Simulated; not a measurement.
The system is KI (model cell, started as layered BN type), space group P6_3/mmc.

Symmetry: P6_3/mmc, No. 194, hexagonal system. The conventional cell has a = 5.975 Å, b = 5.975 Å, c = 6.950 Å, α = 90.00°, β = 90.00°, γ = 120.00°. K has 5 I at 3.45 to 3.48 Å nearest. I has 5 K at 3.45 to 3.48 Å nearest. Farther neighbours and most contacts between anions are not listed.

```
K I
1.0
     5.97547    0.00000    0.00000
    -2.98773    5.17491    0.00000
     0.00000    0.00000    6.95012
K I
2 2
Direct
  0.33333 0.66667 0.25000
  0.66667 0.33333 0.75000
  0.66667 0.33333 0.25000
  0.33333 0.66667 0.75000
```

Method: DFT PBEsol, scalar-relativistic, plane waves, PAW; PAW set soft_1. Settings: cutoff 420 eV, 6×6×4 k-mesh, fixed occupations, PAW set soft 1. Spin-orbit coupling is left out, which can matter for the heavy elements here. The PAW files were made for PBE and serve the other functionals too. The starting cell was built on a prototype and not taken from a measurement, so the phase need not exist.

Q: Give the static dielectric tensor (ions relaxed, fixed cell) at this level of theory.

With one main axis (hexagonal system), two principal values must be equal and the third, along that axis, is free. Polar modes add to the electronic screening, so the static value lies above ε∞ (2.44 on average), here by 1.67. The principal values of the static dielectric tensor (ions relaxed, fixed cell) are 3.91, 3.91 and 4.53.

Static dielectric tensor (ions relaxed, fixed cell):

```
3.91 0.00 0.00
0.00 3.91 0.00
0.00 0.00 4.53
```

The run (DFPT phonons and Raman tensors, PBEsol, KI, 4 atoms, k-mesh 6×6×4, cutoff 420 eV) took 4.4 min on 4 threads of Intel Xeon Platinum 8259CL at 2.50GHz (Skylake/Cascade Lake), shared host.

[Logs are printed without paths, hosts, clocks, repeated set-up lines and the standing remarks that a program may print on its own settings, such as how far it seeks lower states.]

[Hosts, paths, dates, database ids (printed as entryN), source tags and the programs' standing remarks are cut or masked in the printed files.]
